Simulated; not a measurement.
# Lattice dynamics of GaBi (model cell, started as NiAs type), part 2 of 2

Wanted: phonon frequencies of GaBi (model cell, started as NiAs type) and what follows from them.

DFT PBEsol, scalar-relativistic, plane waves, PAW; PAW set soft_1.

So far. Step 4 (Tight relaxation): The forces vanish by symmetry and the pressure is 0.002 GPa, within the tolerances set. The cell now holds 25.88 Å³/atom. Step 5 (Modes at Γ): Before it was imposed, the acoustic sum rule was missed by 5.3e-5 eV/Å². Small misses are needed for a sound result but don't prove that mesh and cutoff are converged. The lowest optical mode is real, 56.1 cm⁻¹. The relaxed cell has a = 4.185, c = 6.826 Å (conventional setting).

The structure was built from a prototype and need not be the compound's stable phase.

## (6) The dispersion

Stability and thermal properties need the whole zone. Linear response on a 3×3×2 q mesh gives force constants as far as a supercell of that size would.

input.yaml

```yaml
crystal:
  lattice:
    - [4.1846519408, 0.0, 0.0]
    - [-2.0923259704, 3.6240148867, 0.0]
    - [0.0, 0.0, 6.8256204169]
  atoms:
    - { symbol: Ga, position: [0.0, 0.0, 0.0] }
    - { symbol: Ga, position: [0.0, 0.0, 0.5] }
    - { symbol: Bi, position: [0.3333333333, 0.6666666667, 0.25] }
    - { symbol: Bi, position: [0.6666666667, 0.3333333333, 0.75] }
kpoints:
  mp_grid: { grid: [12, 12, 6] }
hamiltonian:
  xc: pbesol
  pseudopotentials: { kind: paw, paw: { folder: soft_1 }, xc_functional: pbe }
scf:
  occupations: { method: methfessel_paxton, width: 0.2 }
output:
  eigenvalues: true
phonons:
  method: dfpt
  qmesh: [3, 3, 2]
  temperatures: { t_max: 1000, t_step: 50 }
  qpath:
    path:
      - [[0.0, 0.0, 0.0], [0.5, 0.0, 0.0], [0.33333333, 0.33333333, 0.0], [0.0, 0.0, 0.0], [0.0, 0.0, 0.5], [0.5, 0.0, 0.5], [0.33333333, 0.33333333, 0.5], [0.0, 0.0, 0.5]]
      - [[0.5, 0.0, 0.5], [0.5, 0.0, 0.0]]
      - [[0.33333333, 0.33333333, 0.5], [0.33333333, 0.33333333, 0.0]]
    npoints: 10
```

The run is started by

```bash
$ dft run input.yaml --threads 4 --pin off --max-ram 10240MiB --backend cpu --events-out ev --progress --plain --runs-dir out
```

Numbers of over 12 decimals in the logs are rounded to 6 here.

The log of the run:

```text
Warning: phonons: the dynamical matrix that this run interpolates holds no multipole term above the dipole-dipole one, and a site of this crystal is no centre of inversion, so its interpolated transverse optical and acoustic branches and sound speeds can stay off near Gamma, and the density of states and the thermodynamics with them. What a run solves at a wave vector of phonons.qpoints, Gamma apart, where the deck admits one, is free of this, and under fd what a larger phonons.supercell samples
[...]
Crystal: 4 atoms, lattice volume = 103.512 Å³
Basis set: ecut = 420 eV, 1985 PW (Γ), exchange–correlation on 60×60×96 points (8 copies of the dense FFT grid, shifted against one another)
Bands: 34, of which v1, the nominal top of the filled ones, is band 28 counted from 1 (27 counted from 0)
Symmetry: 24 space group operations
k-points: 76 of 864
[...]
SCF iter   1: F=—  HF=-31975.090620 eV  |F-HF|=—  |Δ(HF+E_count)|=         —  Δρ=2.21e-2  dr2=6.03e-1  ethr=3.10e-3  ⟨swp⟩=6.2  Hψ=10289  notcnv=0
[...]
SCF iter  12: F=-31974.890748 eV  HF=-31974.890748 eV  |F-HF|=3.64e-12  |Δ(HF+E_count)|=  2.55e-11  S|Δr|=    0.00e0  Δρ=2.40e-8  dr2=8.59e-13  ethr=1.00e-12  ⟨swp⟩=8.9  Hψ=12139  notcnv=0
SCF 1 converged in 12 iterations: F = -31974.890748 eV  dr2 = 8.59e-13
[...]
SCF iter   6: F=-31974.890748 eV  HF=-31974.890748 eV  |F-HF|=0.00e0  |Δ(HF+E_count)|=  7.28e-12  S|Δr|=    0.00e0  Δρ=9.08e-8  dr2=4.31e-12  ethr=1.00e-12  ⟨swp⟩=2.1  Hψ=5125  notcnv=0
SCF 2 converged in 6 iterations: F = -31974.890748 eV  dr2 = 4.31e-12
phonons: the bands overlap, so this run is a metal and interpolates without the dipole-dipole term. If the crystal is really an insulator or semiconductor, its LO-TO splitting is missing
NSCF: frozen V_eff on 76 k-points
[...]
DFPT response loops at q = (0, 0, 0) (fractional): preconditioner auto → Kerker (q_TF=auto, 2.463 Å⁻¹) (partly filled bands, converged f_vac=0.000); β = 1.00, the filter's whole step (`scf.mixing.beta` (0.50) is not read by the response loops under this deck's `scf.mixing.preconditioner`; to damp them name `kerker` or `kerker_dos`, under which they read `scf.mixing.beta`, and type it under 1.00, their step now; both keys bind the ground state too); Broyden in place of MSR1
[...]
SCF converged after 12 iterations
[...]
Free energy (F): -31974.890748 eV
[...]
Internal energy: -31974.887122 eV  (E = F + TS)
E sigma→0 (E₀):  -31974.889841 eV
Entropy (-TS):   -0.003626 eV (-0.907 meV/atom)
Fermi energy:    10.167223 eV
[...]
--- Band table (eV; the first three rows and the last of 76) ---
  k-point 0: bands = [... 24 lower, 10.0634, 10.0634, 10.6084, 10.7076, 10.7076, 11.6360, 13.4816, 13.4816, ... 2 higher]
  k-point 1: bands = [... 24 lower, 10.1092, 10.1092, 10.6317, 10.6735, 10.6735, 11.5334, 13.4636, 13.4636, ... 2 higher]
  k-point 2: bands = [... 24 lower, 10.2350, 10.2350, 10.5683, 10.5683, 10.7549, 11.2801, 13.4931, 13.4931, ... 2 higher]
  k-point 75: bands = [... 24 lower, 5.9404, 5.9404, 10.2521, 10.2521, 10.4181, 10.4181, 12.0872, 12.0872, ... 2 higher]
--- Phonons (Γ-DFPT): 4 representative perturbations + reference (Σ response iterations 13) ---
  ASR residual: 5.418e-6 → 0.000e0 eV/Å²; symmetrization residual: 2.203e-6 eV/Å²
  ASR residual per site (eV/Å²): 5.42e-6 5.42e-6 4.38e-6 4.38e-6
[...]
--- Phonons (arbitrary-q DFPT): 6 irreducible q on the 3×3×2 mesh ---
  q = [0.0000, 0.0000, 0.0000] (star 1, of the zone-centre solve; hermiticity 1.46e-6, symmetrization 9.28e-12): -0.00 -0.00 0.00 56.15 56.15 70.60 88.32 97.35 97.35 116.40 116.40 132.76
  q = [0.0000, 0.0000, -0.5000] (star 1, 4 solved perturbations in 590 linear systems a pass and spin channel, the states on 242 of 864 k-point pairs; hermiticity 4.56e-6, symmetrization 2.14e-11): 32.92 32.92 32.92 32.92 53.76 53.76 106.43 106.43 109.03 109.03 109.03 109.03
[...]
sum rule: each row above includes the acoustic sum rule's correction from the zone centre's row sums; it moved no ω² by more than (0.15 cm⁻¹)²
  mesh force constants: q→R imaginary residual 0.00e0; ASR residual 5.418e-6 → 0.000e0 eV/Å²; symmetrization residual 5.773e-15 eV/Å²
  interpolated dispersion: 93 rows × 12 modes
  density of states and harmonic sums: on the 18×18×10 q-mesh, interpolated from the force constants of a 3×3×2 supercell (no non-analytic term)
  largest difference from the sums on the solved wave vectors: F 2.12e-1 eV, S 2.61e-4 and C_V 4.90e-5 eV/K
  zero-point energy: 0.057891 eV/cell   skipped modes (ω ≤ 0): 16, of them read as no rigid motion or as one in doubt: 13 (4.167e-2 modes/cell left out, lowest -8.85 cm⁻¹)   left out of the sums: 3.55e-3 of the cell's modes: C_V's classical limit lies that fraction below 3 k_B per atom; for a crystal, a wire or a layer, F and S can be off by more, and a phonons.interpolated_qmesh denser along its periods is the remedy for the sampling
```

It took 25 min on 4 threads of Arm Neoverse N1, shared host; peak memory 4 GiB; 1.6 h of CPU time.

Numbers from this step:

```
sum-rule residual before enforcement                    : 5.42e-6 eV/Å²
lowest frequency on the path                            : -8.847 cm⁻¹
highest frequency on the path or at a solved wavevector : 132.8 cm⁻¹
lowest mode on the q mesh (acoustic modes at Γ apart)   : -8.78 cm⁻¹
```

Frequencies (cm⁻¹) solved at each irreducible wavevector; negative means imaginary. Frequencies by wavevector, by row:

```
q in reciprocal lattice units  star  mode 1  mode 2  mode 3  mode 4  mode 10  mode 11  mode 12
                        0 0 0     1       0       0       0    56.1    116.4    116.4    132.8
                     0 0 -0.5     1    32.9    32.9    32.9    32.9      109      109      109
                   0 0.3333 0     6    -2.6    25.2    34.6    49.3    121.2      126    126.7
                0 0.3333 -0.5     6    20.4    20.4    41.5    41.5      115    121.8    121.8
              0.3333 0.3333 0     2    -8.8    43.8    43.8    57.9    118.4    118.4    130.1
           0.3333 0.3333 -0.5     2    16.3    16.3    31.6    31.6      116    130.8    130.8
```

Interpolated from a 3×3×2 q mesh. The phonon branches at the labelled points (cm⁻¹):

```
    point  branch 1  branch 2  branch 3  branch 4  branch 9  branch 10  branch 11  branch 12
        Γ         0         0         0        56        97        116        116        133
  halfway         5        30        42        48       116        120        124        128
        M        -9        14        22        54       119        126        127        127
  halfway        14        30        35        51       117        123        124        128
        K        -9        44        44        58       116        118        118        130
  halfway        21        37        42        42       118        121        123        128
        Γ         0         0         0        56        97        116        116        133
  halfway        16        16        31        49       102        114        114        125
        A        33        33        33        33       109        109        109        109
  halfway        16        16        39        39       113        113        118        118
        L        38        38        43        43       117        117        126        126
  halfway        24        24        40        40       117        117        128        128
        H        16        16        32        32       116        116        131        131
  halfway         6         6        44        44       115        115        120        120
        A        33        33        33        33       109        109        109        109
jump to L        38        38        43        43       117        117        126        126
  halfway        23        28        28        52       120        124        125        126
        M        -9        14        22        54       119        126        127        127
jump to H        16        16        32        32       116        116        131        131
  halfway         9        31        31        57       113        126        126        126
        K        -9        44        44        58       116        118        118        130
```

Tetrahedra on a 18×18×10 mesh, mean over bins of 2 cm-1. Interpolated from a 3×3×2 q mesh. Phonon density of states against wavenumber; read off at these points:

wavenumber (cm⁻¹), phonon density of states (1/cm⁻¹/cell) and a bar:
```
     -9.0      0.000 
     -5.0      0.001 
     -1.0      0.005 
      3.0      0.013 #
      7.0      0.035 ###
     11.0      0.081 #######
     15.0      0.085 ########
     17.0      0.075 #######
     21.0      0.080 #######
     25.0      0.092 #########
     29.0      0.070 ######
     33.0      0.072 #######
     37.0      0.091 ########
     41.0      0.088 ########
     45.0      0.066 ######
     49.0      0.138 #############
     53.0      0.109 ##########
     57.0      0.165 ###############
     61.0      0.135 ############
     63.0      0.124 ###########
     67.0      0.030 ###
     71.0      0.019 ##
     75.0      0.013 #
     79.0      0.000 
     83.0      0.000 
     87.0      0.005 
     91.0      0.055 #####
     95.0      0.036 ###
     99.0      0.059 #####
    103.0      0.090 ########
    107.0      0.114 ###########
    109.0      0.118 ###########
    113.0      0.190 ##################
    117.0      0.248 #######################
    119.0      0.325 ##############################
    121.0      0.282 ##########################
    125.0      0.286 ##########################
    129.0      0.092 #########
    133.0      0.000
```

Phonopy on the run's constants, 15x15x9 mesh, Gaussian sigma 2.0 cm-1. Interpolated from a 3×3×2 q mesh. Partial phonon density of states against wavenumber; read off at these points; values in 1/cm⁻¹/cell:

```
wavenumber (cm⁻¹)       Bi       Ga
            -15.0   6.4e-6        0
            -10.0   6.9e-4   3.2e-4
             -5.0  0.00375  0.00161
              0.0  0.00307  0.00127
              5.0   0.0191  0.00792
             10.0   0.0451   0.0182
             15.0   0.0581   0.0236
             20.0   0.0545   0.0219
             25.0   0.0603   0.0236
             30.0   0.0600   0.0219
             35.0   0.0584   0.0191
             40.0   0.0696   0.0202
             45.0   0.0721   0.0180
             50.0   0.0999   0.0181
             55.0    0.129   0.0145
             57.2    0.140   0.0126
             60.0    0.131   0.0122
             65.0   0.0725  0.00755
             70.0   0.0208  0.00352
             75.0  0.00965   8.6e-4
             80.0  0.00210   3.0e-5
             85.0   7.8e-4  0.00715
             90.0  0.00741   0.0429
             95.0  0.00571   0.0308
            100.0  0.00823   0.0595
            105.0   0.0119   0.0877
            110.0   0.0177    0.114
            115.0   0.0333    0.166
            120.0   0.0577    0.224
            125.0   0.0690    0.181
            130.0   0.0215   0.0553
            135.0   2.6e-4  0.00106
            140.0        0        0
```

Symmetry leaves 6 wavevectors to solve. The lowest mode among them, the acoustic zeros apart, lies at q = (0.333, 0.333, 0) and is slightly imaginary, 8.8i cm⁻¹, too near zero to call.

## (7) Another isotope

An isotope changes the mass and not the force constants, so no new electronic calculation is needed; the shifts show which modes move this element.

The same force constants with the mass of Ga changed from 69.723 to 70.925 u (phonopy, no LO-TO term). Both lists are sorted by frequency; levels can cross, so a row need not hold one and the same mode. Modes under 3 cm⁻¹ are left out. Isotope shifts, by row, the first 40 of 44 rows:

```
            q  rank  natural mass (cm⁻¹)  changed mass (cm⁻¹)
        0 0 0     4                56.15                56.15
        0 0 0     5                56.15                56.15
        0 0 0     6                 70.6                 70.6
        0 0 0     7                88.32                87.76
        0 0 0     8                97.35                96.52
        0 0 0     9                97.35                96.52
        0 0 0    10                116.4                115.7
        0 0 0    11                116.4                115.7
        0 0 0    12                132.8                131.6
     0 0 -0.5     1                32.92                32.87
     0 0 -0.5     2                32.92                32.87
     0 0 -0.5     3                32.92                32.87
     0 0 -0.5     4                32.92                32.87
     0 0 -0.5     5                53.76                53.74
     0 0 -0.5     6                53.76                53.74
     0 0 -0.5     7                106.4                105.6
     0 0 -0.5     8                106.4                105.6
     0 0 -0.5     9                  109                108.3
     0 0 -0.5    10                  109                108.3
     0 0 -0.5    11                  109                108.3
     0 0 -0.5    12                  109                108.3
   0 0.3333 0     2                25.23                25.17
   0 0.3333 0     3                 34.6                34.51
   0 0.3333 0     4                49.28                49.25
   0 0.3333 0     5                58.76                58.76
   0 0.3333 0     6                66.34                 66.3
   0 0.3333 0     7                88.93                88.25
   0 0.3333 0     8                  101                100.2
   0 0.3333 0     9                120.4                119.5
   0 0.3333 0    10                121.2                120.5
   0 0.3333 0    11                  126                125.2
   0 0.3333 0    12                126.7                125.8
0 0.3333 -0.5     1                20.39                20.34
0 0.3333 -0.5     2                20.39                20.34
0 0.3333 -0.5     3                41.54                41.47
0 0.3333 -0.5     4                41.54                41.47
0 0.3333 -0.5     5                61.71                61.64
0 0.3333 -0.5     6                61.71                61.64
0 0.3333 -0.5     7                  113                112.2
0 0.3333 -0.5     8                  113                112.2
```

A mode of this element alone would shift by -0.85 %. The highest zone-centre frequency without the field goes from 132.8 to 131.6 cm⁻¹ (-0.9 %). The product of the frequency ratios over all optical modes at Γ is 0.956; the product rule, (m/m′)^(3k/2) (M′/M)^(3/2) with k = 2 such atoms and M the mass of the cell, gives 0.956.

## (8) Results

```json
{
 "space group after relaxation (within 0.01 Å)": "P6_3/mmc",
 "volume per atom": "25.9 Å³",
 "electronic character": "no gap on this mesh",
 "highest optical mode at the zone centre (no LO-TO term)": "133 cm⁻¹",
 "lowest optical zone-centre mode": "56.1 cm⁻¹",
 "lowest mode on the q mesh (acoustic modes at Γ apart)": "-8.8 cm⁻¹",
 "highest frequency on the path or at a solved wavevector": "133 cm⁻¹",
 "imaginary modes on the 3×3×2 q mesh": "one or more, weakly"
}
```

In words: No mode is clearly imaginary at the 6 irreducible wavevectors solved, but the lowest, 8.8i cm⁻¹, is too near zero to call. The optical modes at Γ span 56 to 133 cm⁻¹. The highest mode in this list at Γ, 132.8 cm⁻¹, is mostly motion of Ga (100 % of the kinetic energy). With no gap, or one that is small against the smearing, the frequencies hang on the k mesh and the smearing, most of all near Kohn anomalies. Spin-orbit coupling is left out, which can matter for the heavy elements here. The PAW files were made for PBE and serve the other functionals too. The starting cell was built on a prototype and not taken from a measurement, so the phase need not exist. These are harmonic frequencies at zero temperature: anharmonic shifts, linewidths and thermal expansion are left out.

[Logs are printed without paths, hosts, clocks, repeated set-up lines and the standing remarks that a program may print on its own settings, such as how far it seeks lower states.]

[Hosts, paths, dates, database ids (printed as entryN), source tags and the programs' standing remarks are cut or masked in the printed files.]
